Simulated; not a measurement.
# One crystal, many levels of theory: Si2WN4 (MoSi2N4-type monolayer), part 2 of 2

Which level of theory is worth its cost for the gap of Si2WN4 (MoSi2N4-type monolayer)?

Density functionals, hybrids and G0W0, plane waves, PAW. Known limits of the many-body steps: not at the basis limit; coarse mesh for a sheet; no spin-orbit coupling.

So far. Step 4 (HSE06 on the 9×9×1 mesh): The gap stands +0.56 eV against PBE. Step 5 (PBE0 on the 9×9×1 mesh): The gap stands +1.23 eV against PBE.

In doubt: masses and optical values from hybrid runs of this build are listed as unsure (step 7), which bears on the screening that GW takes from such a start.

## Step 6: G0W0@PBE, 9×9×1 mesh, 403 empty bands, screening to 75 eV, PAW set soft_1 files

G0W0 replaces the xc potential by the self-energy, built once from these orbitals. Only a window of levels is corrected, while the sums run over the empty bands that the input names. This step takes PAW set soft_1 files.

This step: G0W0 on PBE, plane waves, PAW; PAW set soft_1.

The input, input.yaml:

```yaml
crystal:
  lattice:
    - [2.9139583244, 0.0, 0.0]
    - [-1.4569791622, 2.5235619345, 0.0]
    - [0.0, 0.0, 37.2]
  atoms:
    - { symbol: W, position: [0.0, 0.0, 0.5] }
    - { symbol: "N", position: [0.3333333333, 0.6666666667, 0.5337160717] }
    - { symbol: "N", position: [0.3333333333, 0.6666666667, 0.4662839283] }
    - { symbol: Si, position: [0.3333333333, 0.6666666667, 0.5806952339] }
    - { symbol: Si, position: [0.3333333333, 0.6666666667, 0.4193047661] }
    - { symbol: "N", position: [0.6666666667, 0.3333333333, 0.5942480184] }
    - { symbol: "N", position: [0.6666666667, 0.3333333333, 0.4057519816] }
  periodic: [true, true, false]
kpoints:
  mp_grid: { grid: [9, 9, 1] }
hamiltonian:
  xc: pbe
  pseudopotentials: { kind: paw, paw: { folder: soft_1 } }
scf:
  occupations: { method: fixed }
  convergence: { dr2_threshold: 1.0e-10 }
gw:
  n_empty_bands: 403
  ecut_chi: 75.0
  qp_bands: [v2, c2]
  qp_kpoints: band_edges
  screening: { model: contour_deformation }
```

On the command line:

```
> dft run input.yaml --threads 3 --pin off --max-ram 92160MiB --backend cuda --events-out ev --progress --plain --runs-dir out --devices 1 --max-vram 13GiB
```

Numbers of over 12 decimals in the logs are rounded to 6 here.

Log:

```text
GPUs: using 1 of 1 available (devices: 1).
[...]
GPU FFT provider: cuFFT
GPU libraries: cuBLAS 13.8.2, cuFFT 12.4.0, cuSOLVER 12.3.4
Crystal: 7 atoms, lattice volume = 273.552 Å³
Basis set: ecut = 420 eV, 5309 PW (Γ)
Bands: 28, of which v1, the nominal top of the filled ones, is band 21 counted from 1 (20 counted from 0)
Symmetry: 12 space group operations
[...]
k-points: 12 of 81 (time reversal used)
[...]
1    23     -2.2166   -15.3117    -3.7684   -20.0420  0.7680    -1.2376    -1.2548  root
[...]
11    20     -7.6157   -21.1361     3.3528   -17.1059  0.7623    -8.3019    -8.2931  root
    11    21     -5.4170   -20.6476     1.0393   -19.5197  0.7751    -5.5056    -5.5055  root
    11    22     -3.0646   -16.7696    -3.2267   -20.7772  0.7754    -2.2749    -2.2837  root
    11    23     -0.4998   -15.2362    -4.8916   -21.0489  0.7517     0.4466     0.4213  root
[key lines of the parts left out:]
SCF converged after 13 iterations
Free energy (F): -13200.050639 eV
Fermi energy:    -5.113509 eV
```

It took 44 s on 1 × NVIDIA H100 80GB HBM3 (shared by 6 runs) with 3 threads of AMD EPYC 7R13 (Zen 3), shared host; peak memory 1.9 GiB; 76 s of CPU time.

This step gave:

```yaml
bands_summed: 424
plane_waves_in_the_screening_matrix: 389
g0w0_gap_on_the_mesh: 2.944 eV
k_of_the_valence_top: 0, 0, 0
k_of_the_conduction_bottom: 0.3333, 0.3333, 0
starting_gap_on_the_mesh: 2.049 eV
least_direct_g0w0_gap_on_the_computed_points: 3.222 eV
```

The gap on the mesh goes from 2.05 eV to 2.94 eV, a correction of +0.90 eV. Between the two edge states, bare exchange in place of the xc potential would open the gap by 5.13 eV, and correlation takes back 4.24 eV.

## Step 7: G0W0@HSE06, 9×9×1 mesh, 187 empty bands, screening to 45 eV, PAW set soft_1 files

One-shot GW remembers its start. Another functional's orbitals and levels show by how much. Bands and cutoff are not those of the step before, so part of the change comes from them.

This step: G0W0 on HSE06, plane waves, PAW; PAW set soft_1.

input.yaml: that of step 6 with these lines changed.

```diff
@@ -17,3 +17,3 @@
 hamiltonian:
-  xc: pbe
+  xc: hse06
   pseudopotentials: { kind: paw, paw: { folder: soft_1 } }
@@ -21,6 +21,5 @@
   occupations: { method: fixed }
-  convergence: { dr2_threshold: 1.0e-10 }
 gw:
-  n_empty_bands: 403
-  ecut_chi: 75.0
+  n_empty_bands: 187
+  ecut_chi: 45.0
   qp_bands: [v2, c2]
```

Log:

```text
GPUs: using 1 of 1 available (devices: 1).
[...]
GPU FFT provider: cuFFT
GPU libraries: cuBLAS 13.8.2, cuFFT 12.4.0, cuSOLVER 12.3.4
Crystal: 7 atoms, lattice volume = 273.552 Å³
Basis set: ecut = 420 eV, 5309 PW (Γ)
Bands: 28, of which v1, the nominal top of the filled ones, is band 21 counted from 1 (20 counted from 0)
Symmetry: 12 space group operations
[...]
k-points: 12 of 81 (time reversal used)
[...]
1    22     -2.1024   -13.8902    -3.2967   -18.1796  0.8086    -1.0972    -1.1098  root
     1    23     -1.8943   -15.1057    -3.3245   -19.4855  0.7995    -0.8236    -0.8391  root
[...]
11    20     -8.6128   -21.2159     3.3071   -18.0595  0.7977    -8.4623    -8.4620  root
    11    21     -5.9027   -20.4523     1.1935   -19.7168  0.8067    -5.4463    -5.4447  root
    11    22     -2.9940   -16.6940    -2.7510   -20.4702  0.8064    -1.9575    -1.9688  root
    11    23      0.0269   -15.0611    -4.3552   -20.2962  0.7837     0.9241     0.9066  root
[key lines of the parts left out:]
Free energy (F): -13201.782618 eV
Fermi energy:    -5.602218 eV
```

Elapsed: 68 s, on 1 × NVIDIA H100 80GB HBM3 (shared by 6 runs) with 3 threads; peak memory 2.3 GiB.

This step gave:

```
bands summed                                 : 208
plane waves in the screening matrix          : 215
G0W0 gap on the mesh                         : 3.213 eV
k of the valence top                         : 0, 0, 0
k of the conduction bottom                   : 0.3333, 0.3333, 0
starting gap on the mesh                     : 2.608 eV
least direct G0W0 gap on the computed points : 3.476 eV
```

Against the run with 9×9×1 mesh, 403 empty bands, screening to 75 eV, PAW set soft_1 files on PBE, the gap moves by +0.27 eV, while the start moved by +0.56 eV.

## Step 8: All levels together

Times are wall times on 1 × NVIDIA H100 80GB HBM3 (shared by 6 runs) with 3 threads of AMD EPYC 7R13 (Zen 3), shared host, good to a factor of about two. G0W0 rows are gaps on the mesh, lowered by the amount that the mesh misses the start's edges, a rough step that assumes the same correction there, and left as they are where G0W0 moved an edge. Each GW time includes its own self-consistent start, and the row with a band path holds that path's cost.

```
     level   mesh  empty bands, cutoff  gap (eV)  least direct gap (eV)   time
       PBE  9×9×1                    -      2.05                   2.35  7.8 s
   PBE+SOC  9×9×1                    -      2.03                   2.13  6.5 s
     HSE06  9×9×1                    -      2.61                   2.91   27 s
      PBE0  9×9×1                    -      3.28                   3.56   26 s
  G0W0@PBE  9×9×1           403, 75 eV      2.94                      -   44 s
G0W0@HSE06  9×9×1           187, 45 eV      3.21                      -   68 s
```

## Step 9: Summary of results

| Quantity | Value |
| --- | --- |
| PBE | 2.05 eV |
| PBE+SOC | 2.03 eV |
| HSE06 | 2.61 eV |
| PBE0 | 3.28 eV |
| G0W0@PBE | 2.94 eV (424 bands) |
| G0W0@HSE06 | 3.21 eV (208 bands) |
| how G0W0 is read | gap on the mesh, lowered by the amount that the mesh misses the start's edges, a rough step that assumes the same correction there |
| known limits | not at the basis limit; coarse mesh for a sheet; no spin-orbit coupling |

**Reading.** No functional comes within 0.25 eV of G0W0@PBE. Of the functionals, PBE0 lies nearest G0W0@PBE (+0.33 eV); HSE06 is about as near. The G0W0 values span 0.27 eV over their starting points, which themselves span 0.56 eV; the highest and lowest are at different counts of bands, so the spread is not like for like. PBE0 lies 0.67 eV above HSE06, from the long-range exchange that HSE06 screens away. Spin-orbit coupling changes the PBE gap by −0.02 eV; only rows marked SOC hold it. The G0W0 rows differ in bands and cutoff, so their differences hold a basis part of either sign. Bands and cutoff are finite, so the gap is not at the basis limit. The miss can reach some tenths of an eV and take either sign; the mesh is an error of its own. The mesh in the plane is coarse for a sheet; gap and any exciton binding can still move on denser ones.

[Paths, hosts, dates, memory and timing lines, banners, echoed tables and standing remarks are left out of the program output.]

[Logs are printed without paths, hosts, clocks, repeated set-up lines and the standing remarks that a program may print on its own settings, such as how far it seeks lower states.]

[Runs of the session that timed out or met a known fault of the program may be left out.]

[Cells called generated may have been cut or substituted from an entry of the Crystallography Open Database or the Materials Project.]

[Hosts, paths, dates, database ids (printed as entryN), source tags and the programs' standing remarks are cut or masked in the printed files.]
